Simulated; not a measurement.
# Y on Pd(100): change of the work function, part 4 of 4

How does Y on the hollow site change the work function of Pd(100) as the layer fills?

Plane-wave DFT, PBEsol, built-in PAW (the session's first sound run).

So far, work function, upper face (eV): step 2 (the clean slab) 5.21; step 3 (37 atoms, coverage 0.111 ML, cell 3x3) 3.35; step 4 (17 atoms, coverage 0.25 ML, cell 2x2) 2.34; step 5 (18 atoms, coverage 0.5 ML, cell 2x2) 2.98.

### Step 7. The 0.25 ML cell at another level of theory, cutoff 1115.67 eV, functional PBE

This step: plane-wave DFT, PBE, norm-conserving.

System of this step: YPd16 (Y/Pd(100)). The cell holds 17 atoms: 16 Pd and 1 Y. Its edges and angles: a = 5.501 Å, b = 5.501 Å, c = 26.612 Å, α = 90.0°, β = 90.0°, γ = 90.0°. Vacuum lies along c.

The geometry is kept and the functional is PBE; other changes against the main runs: norm-conserving files and cutoff 420 → 1115.67.

Contents of input.yaml:

```yaml
crystal:
  lattice:
    - [5.5012907576, 0.0, 0.0]
    - [0.0, 5.5012907576, 0.0]
    - [0.0, 0.0, 26.611522261]
  atoms:
    - { symbol: Pd, position: [0.25, 0.25, 0.3381993676] }
    - { symbol: Pd, position: [0.0, 0.0, 0.4112880087] }
    - { symbol: Pd, position: [0.25, 0.25, 0.4850394319] }
    - { symbol: Pd, position: [-0.0053294102, -0.0053294102, 0.5575890471] }
    - { symbol: Pd, position: [0.25, 0.75, 0.3381993676] }
    - { symbol: Pd, position: [0.0, 0.5, 0.4112880087] }
    - { symbol: Pd, position: [0.25, 0.75, 0.4838021276] }
    - { symbol: Pd, position: [-0.0053294102, 0.5053294102, 0.5575890471] }
    - { symbol: Pd, position: [0.75, 0.25, 0.3381993676] }
    - { symbol: Pd, position: [0.5, 0.0, 0.4112880087] }
    - { symbol: Pd, position: [0.75, 0.25, 0.4838021276] }
    - { symbol: Pd, position: [0.5053294102, -0.0053294102, 0.5575890471] }
    - { symbol: Pd, position: [0.75, 0.75, 0.3381993676] }
    - { symbol: Pd, position: [0.5, 0.5, 0.4112880087] }
    - { symbol: Pd, position: [0.75, 0.75, 0.4826043584] }
    - { symbol: Pd, position: [0.5053294102, 0.5053294102, 0.5575890471] }
    - { symbol: "Y", position: [0.25, 0.25, 0.6207839405] }
kpoints:
  mp_grid: { grid: [6, 6, 1] }
hamiltonian:
  xc: pbe
  pseudopotentials: { kind: nc }
scf:
  occupations: { method: fermi_dirac, width: 0.1 }
  convergence: { dr2_threshold: 1.0e-08 }
efield:
  axis: 3
  dipole_correction: true
  ramp_position: 0.97
  ramp_width: 0.06
output:
  write_potential: true
  write_density: true
  volumetric_format: npy
```

Run with:

```console
$ dft run input.yaml --threads 4 --pin off --max-ram 12288MiB --backend cpu --events-out ev --progress --plain --runs-dir out
```

Numbers of over 12 decimals in the logs are rounded to 6 here.

Output:

```text
[...]
Crystal: 17 atoms, lattice volume = 805.376 Å³
Basis set: ecut = 1115.666836 eV, 68073 PW (Γ)
Bands: 180, of which v1, the nominal top of the filled ones, is band 150 counted from 1 (149 counted from 0)
Symmetry: 8 space group operations
[...]
k-points: 10 of 36
[...]
SCF iter   1: F=—  HF=-60096.486033 eV  |F-HF|=—  |Δ(HF+E_count)|=         —  Δρ=1.02e-1  dr2=1.65e2  ethr=3.10e-3  p=0.000 e·Å  D=5.40e-9 V/Å  ΔV_dip=-0.00 eV  dr2_dipole=1.29e1  V_vac-E_F(+/−)=2.73/2.73 eV  ⟨swp⟩=9.0  Hψ=9154  notcnv=0  defer=32
[...]
SCF iter  12: F=-60078.105541 eV  HF=-60078.105541 eV  |F-HF|=3.83e-9  |Δ(HF+E_count)|=   5.53e-9  Δρ=5.66e-7  dr2=4.15e-9  ethr=3.34e-12  p=0.464 e·Å  D=1.04e-1 V/Å  ΔV_dip=-2.77 eV  dr2_dipole=5.53e-11  V_vac-E_F(+/−)=2.31/5.08 eV  ⟨swp⟩=19.6  Hψ=9595  notcnv=0
SCF 1 converged in 12 iterations: F = -60078.105541 eV  dr2 = 4.15e-9
[...]
SCF converged after 12 iterations
the last check of whether an eigenvalue changes by more than its tolerance under the output density was not made (no_room)
Free energy (F): -60078.105541 eV
[...]
Internal energy: -60077.215396 eV  (E = F + TS)
E sigma→0 (E₀):  -60077.660468 eV
Entropy (-TS):   -0.890145 eV (-52.361 meV/atom)
Fermi energy:    3.791108 eV
Dipole field:    D = 0.104217 V/Å  (p = 0.463850 e·Å, saw-weighted, corrected)
Work function:   Φ+ = 2.3098 eV   Φ− = 5.0832 eV
[...]
--- Band table (eV; the first three rows and the last of 10) ---
  k-point 0: bands = [... 146 lower, 3.8247, 3.8247, 4.0900, 4.1048, 4.1211, 4.4310, 4.6207, 4.7184, ... 26 higher]
  k-point 1: bands = [... 146 lower, 3.8367, 3.8600, 3.8694, 3.9165, 3.9609, 4.2044, 4.2266, 4.5176, ... 26 higher]
  k-point 2: bands = [... 146 lower, 3.6128, 3.6325, 3.7207, 3.7221, 3.7700, 3.8843, 3.9251, 4.6354, ... 26 higher]
  k-point 9: bands = [... 146 lower, 3.1071, 3.1071, 3.7238, 3.7238, 3.7443, 3.7722, 4.0369, 4.2075, ... 26 higher]
```

Wall time 4.7 min (4 threads of Arm Neoverse V1, shared host); peak memory 10 GiB.

In the SCF lines HF is the Harris–Foulkes energy and dr2 the Hartree energy of the density residual, in eV; the loop may stop once dr2 is under the threshold and the program's other checks hold. Hψ counts applications of the Hamiltonian.

Numbers from this step:

| Quantity | Value |
| --- | --- |
| energy at zero smearing | -60077.6605 eV |
| work function, upper face | 2.310 eV |
| work function, lower face | 5.083 eV |
| dipole along the normal | 0.4639 e·Å |
| step between the vacuum levels | -2.773 eV |

The work function comes to 2.31 eV, -0.03 eV from the first level.

### Step 8. The 0.25 ML cell at another level of theory, cutoff 500 eV, functional r2SCAN

This step: plane-wave DFT, r2SCAN, built-in PAW.

The geometry is kept and the functional is r2SCAN; other changes against the main runs: cutoff 420 → 500.

input.yaml, as its differences from that of step 7:

```diff
@@ -26,4 +26,3 @@
 hamiltonian:
-  xc: pbe
-  pseudopotentials: { kind: nc }
+  xc: r2scan
 scf:
```

Output:

```text
[...]
Crystal: 17 atoms, lattice volume = 805.376 Å³
Basis set: ecut = 500 eV, 20373 PW (Γ), exchange–correlation on 180×180×800 points (64 copies of the dense FFT grid, shifted against one another)
Bands: 180, of which v1, the nominal top of the filled ones, is band 150 counted from 1 (149 counted from 0)
Symmetry: 8 space group operations
[...]
k-points: 10 of 36
[...]
SCF iter   1: F=—  HF=-115627.849728 eV  |F-HF|=—  |Δ(HF+E_count)|=         —  Δρ=1.24e-2  dr2=1.49e0  dr2_τ=1.85e-1  ethr=1.77e-3  p=0.415 e·Å  D=9.31e-2 V/Å  ΔV_dip=-2.48 eV  dr2_dipole=1.92e-2  V_vac-E_F(+/−)=2.73/5.21 eV  ⟨swp⟩=6.8  Hψ=7353  notcnv=0  defer=80
[...]
SCF iter  19: F=-115627.974680 eV  HF=-115627.974680 eV  |F-HF|=2.23e-9  |Δ(HF+E_count)|=   2.90e-9  Δρ=3.44e-7  dr2=2.14e-9  dr2_τ=7.05e-11  ethr=1.00e-12  p=0.477 e·Å  D=1.07e-1 V/Å  ΔV_dip=-2.85 eV  dr2_dipole=6.21e-12  V_vac-E_F(+/−)=2.22/5.07 eV  ⟨swp⟩=5.0  Hψ=5275  notcnv=0
SCF 1 converged in 19 iterations: F = -115627.974680 eV  dr2 = 2.14e-9
[...]
SCF converged after 19 iterations
an eigenvalue changed by more than its tolerance at an iteration that met the thresholds in force, so the SCF went on 2 times, its first undamped step at iteration 16: the last check found none over its tolerance
Free energy (F): -115627.974680 eV
[...]
Internal energy: -115627.134260 eV  (E = F + TS)
E sigma→0 (E₀):  -115627.554470 eV
Entropy (-TS):   -0.840420 eV (-49.436 meV/atom)
Fermi energy:    3.754675 eV
Dipole field:    D = 0.107176 V/Å  (p = 0.477020 e·Å, saw-weighted, corrected)
Work function:   Φ+ = 2.2213 eV   Φ− = 5.0735 eV
[...]
--- Band table (eV; the first three rows and the last of 10) ---
  k-point 0: bands = [... 146 lower, 3.7846, 3.8148, 4.0732, 4.0802, 4.0872, 4.4303, 4.6866, 4.8144, ... 26 higher]
  k-point 1: bands = [... 146 lower, 3.8044, 3.8244, 3.8464, 3.9287, 4.0061, 4.1996, 4.2470, 4.5937, ... 26 higher]
  k-point 2: bands = [... 146 lower, 3.5413, 3.5712, 3.6651, 3.6764, 3.7249, 3.8380, 3.9021, 4.6785, ... 26 higher]
  k-point 9: bands = [... 146 lower, 3.0270, 3.0270, 3.6851, 3.6851, 3.7051, 3.7367, 4.0447, 4.2589, ... 26 higher]
```

Elapsed: 3.8 min, on 4 threads; peak memory 5.3 GiB.

Numbers from this step:

| Item | Value |
| --- | --- |
| energy at zero smearing | -115627.5545 eV |
| work function, upper face | 2.221 eV |
| work function, lower face | 5.073 eV |
| dipole along the normal | 0.4770 e·Å |
| step between the vacuum levels | -2.852 eV |

The work function comes to 2.22 eV, -0.12 eV from the first level.

### Step 9. The 0.25 ML cell at another level of theory, cutoff 1110 eV, functional PBE

This step: plane-wave DFT, PBE, JTH PAW.

The geometry is kept and the functional is PBE; other changes against the main runs: JTH PAW files and cutoff 420 → 1110.

input.yaml, as its differences from that of step 8:

```diff
@@ -26,3 +26,4 @@
 hamiltonian:
-  xc: r2scan
+  xc: pbe
+  pseudopotentials: { kind: paw, source: jth }
 scf:
```

Output:

```text
[...]
k-point 0: bands = [... 146 lower, 5.0971, 5.0971, 5.3614, 5.3767, 5.3867, 5.6964, 5.8972, 6.0038, ... 26 higher]
  k-point 1: bands = [... 146 lower, 5.1081, 5.1354, 5.1408, 5.2050, 5.2304, 5.4719, 5.5008, 5.8004, ... 26 higher]
  k-point 2: bands = [... 146 lower, 4.8837, 4.9037, 4.9930, 4.9937, 5.0408, 5.1553, 5.1954, 5.9087, ... 26 higher]
  k-point 9: bands = [... 146 lower, 4.3794, 4.3794, 4.9957, 4.9957, 5.0163, 5.0445, 5.3082, 5.4764, ... 26 higher]
[key lines of the parts left out:]
SCF converged after 15 iterations
Free energy (F): -115305.536108 eV
Fermi energy:    5.063257 eV
Dipole field:    D = 0.103937 V/Å  (p = 0.462602 e·Å, saw-weighted, corrected)
Work function:   Φ+ = 2.3130 eV   Φ− = 5.0790 eV
```

Run time: 5.7 min. Hardware: 4 threads; peak memory 11 GiB.

The work function comes to 2.31 eV, -0.03 eV from the first level.

### Step 10. Comparing the runs

Times are for 4 threads of Arm Neoverse V1, shared host. The runs compared:

```tsv
no.	functional	work function, upper face (eV)	dipole along the normal (e·Å)	time	memory (GiB)
1	pbe	2.310	0.4639	4.7 min	10
2	r2scan	2.221	0.4770	3.8 min	5.3
3	pbe	2.313	0.4626	5.7 min	11
```

### Step 11. The same run with other settings

This step: plane-wave DFT, PBEsol, built-in PAW.

System of this step: YPd8 (Y/Pd(100)). The cell holds 18 atoms: 16 Pd and 2 Y. Cell: a = 5.501 Å, b = 5.501 Å, c = 26.612 Å, α = 90.0°, β = 90.0°, γ = 90.0°. Vacuum lies along c. The cell carries charge +1.

A run with a changed input: it repeats the earlier run at 0.5 ML with kpoints.mp_grid.grid from [6, 6, 1] to [8, 8, 1] and total_charge to 1.

Contents of input.yaml:

```yaml
crystal:
  lattice:
    - [5.5012907576, 0.0, 0.0]
    - [0.0, 5.5012907576, 0.0]
    - [0.0, 0.0, 26.611522261]
  atoms:
    - { symbol: Pd, position: [0.25, 0.25, 0.3381993676] }
    - { symbol: Pd, position: [0.0, 0.0, 0.4112880087] }
    - { symbol: Pd, position: [0.25, 0.25, 0.4833303316] }
    - { symbol: Pd, position: [0.0, 0.0, 0.5545194347] }
    - { symbol: Pd, position: [0.25, 0.75, 0.3381993676] }
    - { symbol: Pd, position: [0.0, 0.5, 0.4112880087] }
    - { symbol: Pd, position: [0.25, 0.75, 0.4833303316] }
    - { symbol: Pd, position: [0.0, 0.5, 0.5545194347] }
    - { symbol: Pd, position: [0.75, 0.25, 0.3381993676] }
    - { symbol: Pd, position: [0.5, 0.0, 0.4112880087] }
    - { symbol: Pd, position: [0.75, 0.25, 0.4833303316] }
    - { symbol: Pd, position: [0.5, 0.0, 0.5545194347] }
    - { symbol: Pd, position: [0.75, 0.75, 0.3381993676] }
    - { symbol: Pd, position: [0.5, 0.5, 0.4112880087] }
    - { symbol: Pd, position: [0.75, 0.75, 0.4833303316] }
    - { symbol: Pd, position: [0.5, 0.5, 0.5545194347] }
    - { symbol: "Y", position: [0.25, 0.25, 0.6618006324] }
    - { symbol: "Y", position: [0.75, 0.75, 0.6618006324] }
kpoints:
  mp_grid: { grid: [8, 8, 1] }
hamiltonian:
  xc: pbesol
scf:
  occupations: { method: fermi_dirac, width: 0.1 }
  convergence: { dr2_threshold: 1.0e-08 }
efield:
  axis: 3
  dipole_correction: true
  ramp_position: 0.97
  ramp_width: 0.06
relax:
  f_tol: 0.02
  max_steps: 60
  constraints: [{ sites: [0, 1, 4, 5, 8, 9, 12, 13] }]
output:
  bader: true
  dos: { projected: true, e_range: [-8, 4] }
  write_potential: true
  write_density: true
  volumetric_format: npy
total_charge: 1
```

Output:

```text
Error: efield: with total_charge ≠ 0 without external_charges — the saw-weighted dipole of a charged cell depends on the ramp position (the isolated-slab reference a dipole correction restores does not exist for a charged slab), so the field energy is ill-defined under the jellium convention; neutralise the cell or drop the efield: block, which crystal.periodic lets a charged slab do
```

It took 0.03 s on 4 threads; peak memory 0.032 GiB.

The input was rejected at the start.

The program's message: “Error: efield: with total_charge ≠ 0 without external_charges — the saw-weighted dipole of a charged cell depends on the ramp position (the isolated-slab reference a dipole correction restores does no …”

### Step 12. The same run with other settings: basis.ecutwfc = "58.8 Ry" and scf.algorithm = "direct_min"

System of this step: Pd(100). The cell holds 4 atoms: 4 Pd. Its edges and angles: a = 2.751 Å, b = 2.751 Å, c = 23.835 Å, α = 90.0°, β = 90.0°, γ = 90.0°. Vacuum lies along c.

Another changed input: it repeats the earlier run at 0 ML with basis.ecutwfc to 58.8 Ry and scf.algorithm to direct_min.

Contents of input.yaml:

```yaml
crystal:
  lattice:
    - [2.7506453788, 0.0, 0.0]
    - [0.0, 2.7506453788, 0.0]
    - [0.0, 0.0, 23.835]
  atoms:
    - { symbol: Pd, position: [0.5, 0.5, 0.3775959723] }
    - { symbol: Pd, position: [0.0, 0.0, 0.4591986574] }
    - { symbol: Pd, position: [0.5, 0.5, 0.5408013426] }
    - { symbol: Pd, position: [0.0, 0.0, 0.6224040277] }
kpoints:
  mp_grid: { grid: [11, 11, 1] }
hamiltonian:
  xc: pbesol
scf:
  occupations: { method: fermi_dirac, width: 0.1 }
  convergence: { dr2_threshold: 1.0e-08 }
  algorithm: direct_min
efield:
  axis: 3
  dipole_correction: true
  ramp_position: 0.97
  ramp_width: 0.06
relax:
  f_tol: 0.02
  max_steps: 60
  constraints: [{ sites: [0, 1] }]
output:
  write_potential: true
  write_density: true
  volumetric_format: npy
basis:
  ecutwfc: "58.8 Ry"
```

Output:

```text
[...]
Crystal: 4 atoms, lattice volume = 180.337 Å³
Basis set: ecut = 800.014756 eV, 9229 PW (Γ), exchange–correlation on 54×54×450 points (8 copies of the dense FFT grid, shifted against one another)
Bands: 44, of which v1, the nominal top of the filled ones, is band 36 counted from 1 (35 counted from 0)
Symmetry: 8 space group operations
k-points: 21 of 121
[...]
SCF iter   1: F=—  HF=-27624.953504 eV  |F-HF|=—  |Δ(HF+E_count)|=         —  Δρ=1.16e-2  dr2=9.77e-1  ethr=1.77e-3  p=0.000 e·Å  D=1.32e-13 V/Å  ΔV_dip=-0.00 eV  dr2_dipole=3.84e-10  V_vac-E_F(+/−)=4.82/4.81 eV  ⟨swp⟩=13.2  Hψ=4482  notcnv=1
[...]
SCF iter   8: F=-27624.895572 eV  HF=-27624.895572 eV  |F-HF|=3.27e-10  |Δ(HF+E_count)|=   5.02e-9  Δρ=5.84e-7  dr2=4.07e-10  ethr=3.13e-11  p=0.000 e·Å  D=4.86e-8 V/Å  ΔV_dip=-0.00 eV  dr2_dipole=2.15e-12  V_vac-E_F(+/−)=5.21/5.21 eV  ⟨swp⟩=3.0  Hψ=1843  notcnv=0
SCF 1 converged in 8 iterations: F = -27624.895572 eV  dr2 = 4.07e-10
  Residual-converged pass: ⟨swp⟩=8.0  Hψ=4949  notcnv=0  max |occ|·‖R‖ = 9.2e-9 eV (tolerance 1.0e-8 eV)  dr2=5.21e-10  dr2_onsite=9.21e-11  max |Δocc| = 9.6e-10
[...]
relax step   1: F+E_penalty+E_count = -27624.89557221 eV  Δ(F+E_penalty+E_count) = +0.000e0 eV  max|allowed force component| = 2.715e-1 eV/Å  Δτ_max = 0.0000 Å  (8 SCF iters, accepted)
[...]
SCF iter   7: F=-27624.903206 eV  HF=-27624.903206 eV  |F-HF|=5.35e-10  |Δ(HF+E_count)|=   2.28e-8  Δρ=6.32e-7  dr2=5.97e-10  ethr=1.70e-10  p=0.000 e·Å  D=1.53e-4 V/Å  ΔV_dip=-0.00 eV  dr2_dipole=1.36e-11  V_vac-E_F(+/−)=5.20/5.21 eV  ⟨swp⟩=2.4  Hψ=1725  notcnv=0
SCF 2 converged in 7 iterations: F = -27624.903206 eV  dr2 = 5.97e-10
[...]
relax step   2: F+E_penalty+E_count = -27624.90320641 eV  Δ(F+E_penalty+E_count) = -7.634e-3 eV  max|allowed force component| = 1.240e-1 eV/Å  Δτ_max = 0.1096 Å  (7 SCF iters, accepted)
SCF iter   1: F=—  HF=-27624.906566 eV  |F-HF|=—  |Δ(HF+E_count)|=         —  Δρ=2.15e-3  dr2=2.41e-2  ethr=5.78e-4  p=0.000 e·Å  D=1.53e-4 V/Å  ΔV_dip=-0.00 eV  dr2_dipole=4.13e-3  V_vac-E_F(+/−)=5.21/5.22 eV  ⟨swp⟩=3.1  Hψ=2059  notcnv=0
[...]
SCF iter   7: F=-27624.904794 eV  HF=-27624.904794 eV  |F-HF|=1.49e-9  |Δ(HF+E_count)|=   1.54e-9  Δρ=8.92e-7  dr2=1.63e-9  ethr=3.02e-11  p=0.000 e·Å  D=1.27e-4 V/Å  ΔV_dip=-0.00 eV  dr2_dipole=1.17e-11  V_vac-E_F(+/−)=5.21/5.21 eV  ⟨swp⟩=3.0  Hψ=1838  notcnv=0
SCF 3 converged in 7 iterations: F = -27624.904794 eV  dr2 = 1.63e-9
[...]
relax step   3: F+E_penalty+E_count = -27624.90479421 eV  Δ(F+E_penalty+E_count) = -1.588e-3 eV  max|allowed force component| = 4.267e-3 eV/Å  Δτ_max = 0.0302 Å  (7 SCF iters, accepted)
[...]
SCF converged after 7 iterations
Stability not checked: this state was not tested for a lower state beside it, because a direct minimisation reached the state, and no test of it is asked (direct_minimisation; see scf.lower_state_search)
Free energy (F): -27624.904794 eV
[...]
Internal energy: -27624.649420 eV  (E = F + TS)
E sigma→0 (E₀):  -27624.777107 eV
Entropy (-TS):   -0.255374 eV (-63.844 meV/atom)
Fermi energy:    2.949098 eV
Dipole field:    D = 0.000122 V/Å  (p = 0.000121 e·Å, saw-weighted, corrected)
Work function:   Φ+ = 5.2069 eV   Φ− = 5.2098 eV
[...]
--- Forces (eV/Å), atoms counted from 1 ---
  atom   1  Pd    -0.00000000     0.00000000     0.26390387
  atom   2  Pd     0.00000000     0.00000000    -0.26485958
  atom   3  Pd    -0.00000000     0.00000000    -0.00331409
  atom   4  Pd     0.00000000     0.00000000     0.00426706
  max |Σ_I F_I| component: 2.75e-6 eV/Å
--- Band table (eV; the first three rows and the last of 21) ---
  k-point 0: bands = [... 32 lower, 2.2761, 2.3474, 2.3474, 2.7758, 2.9403, 3.0548, 3.0548, 4.0960, ... 4 higher]
  k-point 1: bands = [... 32 lower, 2.0814, 2.1701, 2.5424, 2.6375, 2.7953, 2.8620, 3.0990, 4.5356, ... 4 higher]
  k-point 2: bands = [... 32 lower, 1.8143, 1.9330, 2.4333, 2.4628, 2.8645, 3.0844, 3.1887, 5.4151, ... 4 higher]
  k-point 20: bands = [... 32 lower, 3.0009, 3.0905, 3.3899, 3.4638, 6.7376, 7.5902, 9.0311, 9.9632, ... 4 higher]
--- Relaxed structure (3 steps of the walk, 3 accepted, 0 SCFs on fresh bases) ---
  F+E_penalty+E_count = -27624.90479421 eV   max|allowed force component| = 4.267e-3 eV/Å
  atoms:
    - { symbol: Pd, position: [0.5, 0.5, 0.377596] }
    - { symbol: Pd, position: [0.0, 0.0, 0.459199] }
    - { symbol: Pd, position: [0.5, 0.5, 0.539614] }
    - { symbol: Pd, position: [0, 0.0, 0.619073] }
```

Elapsed: 2.6 min, on 4 threads; peak memory 1.2 GiB.

Step by step:

```tsv
step	energy less that of the first step (eV)	largest force component (eV/Å)
1	0.0000	0.2715
2	-0.0076	0.1240
3	-0.0092	0.0043
```

Forces are held to the 8 operations that the run works with; a distortion that breaks them can't arise in this run.

The atoms that moved most (Å):

```tsv
atom	dx	dy	dz	length
Pd4	0.000	0.000	-0.079	0.079
Pd3	0.000	0.000	-0.028	0.028
```

Final coordinates:

```
Pd
1.0
     2.75065    0.00000    0.00000
     0.00000    2.75065    0.00000
     0.00000    0.00000   23.83500
Pd
4
Direct
  0.50000 0.50000 0.37760
  0.00000 0.00000 0.45920
  0.50000 0.50000 0.53961
  0.00000 0.00000 0.61907
```

This step gave:

- energy at zero smearing: -27624.7771 eV
- work function, upper face: 5.207 eV
- dipole along the normal: 1.21e-4 e·Å

```tsv
quantity	this run	earlier run	difference
work function, upper face (eV)	5.207	5.207	-4.0e-5
dipole along the normal (e·Å)	1.21e-4	1.30e-4	-9.1e-6
```

Nothing in the table moves by 0.01 in its unit (for the dipole 0.5 % and 5e-5 e·Å). The run took 22 SCF cycles against 32.

### Step 13. Results

```yaml
work_function_of_the_clean_face: 5.21 eV
work_function_at_0p11_ml: 3.35 eV
work_function_at_0p25_ml: 2.34 eV
work_function_at_0p5_ml: 2.98 eV
dipole_per_adsorbate_at_0p11_ml_positive_end_outwards: 3.36 D
```

Y lowers the work function of Pd(100) at the lowest coverage, by 1.86 eV: the adsorbate layer has its positive end outwards. The dipole per adsorbate falls from 3.36 to 0.89 D as the layer fills. Neighbouring dipoles depolarise each other, and heights and bonding change with coverage too. The work function passes a minimum near 0.25 ML among the coverages run and rises again. The slab has 4 layers, at the tabulated experimental lattice constant, one starting site was run, and quantum-size effects of a slab this thin can reach one or two tenths of an eV. The main runs have no spin polarisation; a magnetic state could lie lower and would change these results.

[Logs are printed without paths, hosts, clocks, repeated set-up lines and the standing remarks that a program may print on its own settings, such as how far it seeks lower states.]

[Hosts, paths, dates, database ids (printed as entryN), source tags and the programs' standing remarks are cut or masked in the printed files.]

[Maps of the electrostatic potential energy from the program leave out the sawtooth potential of an applied field or a dipole correction, so their vacuum need not be flat; planar profiles and work functions include it.]
